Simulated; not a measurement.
# Gate voltage at the highest density: Ta2CS2 MXene under 2H-WSSe, AC

A layer charged from one gate needs a voltage that grows with the carrier density; the slope is e over the total capacitance.

How it was computed: unnamed code, plane waves with PAW datasets (the program's set soft_2), LDA; isolated slab, charged sheet 4.5 Å from the outer atoms behind model barriers, atoms held, Fermi-Dirac smearing of 0.05 eV. The voltage is that of the gate against the layer's Fermi level, from the uncharged case, which has no gap over 0.05 eV.

| run | added electrons (10¹³ per cm²) | gate voltage (V) |
| --- | --- | --- |
| run 1 | 1.00 | 0.72 |
| run 2 | 3.00 | 2.20 |
| run 3 | 10.00 | ? |

**Question.** What value belongs in the row marked “?”, and how far can the other rows tell?

Two rows fix a line: slope = (2.20 − 0.72) / (3.00 − 1.00) = 0.7400, intercept −0.0200. The capacitance is 1.602/0.7400 = 2.17 µF/cm², against 1.97 µF/cm² for plates 4.5 Å apart in vacuum; it is the larger, as where the added charge has its centre outside the outer atoms (not examined here). At 10.00 it gives 0.7400 × 10.00 + (−0.0200) = 7.38 V, beyond the rows fitted. Rounding of the rows alone allows about ±0.040 V there; two rows can't show whether the line holds.

The run itself gives 7.37 V: a miss of −0.01 V, or 0.1 % of the value. The line holds within the rounding of the rows.

Caveats: The gates are model sheets, not atoms, and low densities sample few k-points. Spin-orbit coupling is left out, which changes the bands of elements this heavy.

Wall times in the study that this comes from, which may hold more runs than are used here (LDA, Ta2WCSeS3, 8 atoms, cutoff 420 eV), all on 4 threads of Arm Neoverse V1, shared host:

| run | charge | k-mesh | wall time |
| --- | --- | --- | --- |
| cell relaxation | 0 | 12×12×1 | 3.3 min |
| SCF, bands and DOS | 0 | 36×36×1 | 3.1 min |
| SCF | -0.008943 | 36×36×1 | 3.1 min |
| SCF | +0.008943 | 36×36×1 | 2.8 min |
| SCF | -0.026829 | 36×36×1 | 3 min |
| SCF | +0.026829 | 36×36×1 | 2.9 min |
| SCF, bands and DOS | -0.089429 | 36×36×1 | 3.7 min |
| SCF, bands and DOS | +0.089429 | 36×36×1 | 3.3 min |
| relaxation of atoms | +0.089429 | 18×18×1 | 2.2 min |
| relaxation of atoms | -0.089429 | 18×18×1 | 3.1 min |
